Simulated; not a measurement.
Entries from a set of simulations; values are calculated unless marked as measured.

Ga2STe bilayer (like faces together) in a perpendicular field. The cell holds 8 atoms: 2 Te, 4 Ga and 2 S. Cell: a = 3.788 Å, b = 3.788 Å, c = 30.276 Å, α = 90.0°, β = 90.0°, γ = 120.0°. Regions: layer 1: Ga2STe, 4 atoms (1 Te, 2 Ga and 1 S); layer 2: Ga2STe, 4 atoms (1 Te, 2 Ga and 1 S). Vacuum lies along c. The calculation used plane-wave DFT, PBEsol-D3(BJ), built-in PAW (and 3 further levels or steps), with cutoff 420 eV, 12×12×1 k-mesh, smearing width 0.02585 eV, 2 layers, stack Ga2STe bilayer (like faces together) in one of its runs. The gap without field is 0.805 eV, the ionisation energy, upper face is 4.64 eV and the electron affinity, upper face is 3.84 eV. The step between the vacuum levels is 0.0398 eV and the equivalent conductor thickness, atoms held is 13.7 Å. The largest split over 2k that stays linear in k at 0 V/Å is 0.0957 eV Å and the largest split over 2k that stays linear in k at 0.1 V/Å is 0.416 eV Å. It took 11 runs, 14 min in all on 4 threads of Intel Xeon Platinum 8259CL at 2.50GHz (Skylake/Cascade Lake), shared host (the runs of this entry). The induced dipole equals that of a perfect conductor 13.74 Å thick, while the outer atoms lie 12.28 Å apart; an out-of-plane ε follows only once a thickness t is chosen, by 1 − 1/ε = 13.74 Å / t. The two faces differ: the vacuum level above lies 0.04 eV higher than the one below. The program's warnings: xc potential rough in thin density. Semilocal functionals give gaps that are too small, and excitons are not included. The field series itself is without spin-orbit coupling.

```xyz
8
Lattice="3.7882 0.0000 0.0000 -1.8941 3.2806 0.0000 0.0000 0.0000 30.2764" Properties=species:S:1:pos:R:3
Te    0.0000    2.1871    9.0000
Ga    0.0000    0.0000   10.3821
Ga    0.0000    0.0000   12.7933
S     0.0000    2.1871   13.7582
Te    1.8941    1.0935   21.2764
Ga    0.0000    2.1871   19.8940
Ga    0.0000    2.1871   17.4821
S     1.8941    1.0935   16.5190
```

[Logs are printed without paths, hosts, clocks, repeated set-up lines and the standing remarks that a program may print on its own settings, such as how far it seeks lower states.]

[Hosts, paths, dates, database ids (printed as entryN), source tags and the programs' standing remarks are cut or masked in the printed files.]

[Maps of the electrostatic potential energy from the program leave out the sawtooth potential of an applied field or a dipole correction, so their vacuum need not be flat; planar profiles and work functions include it.]
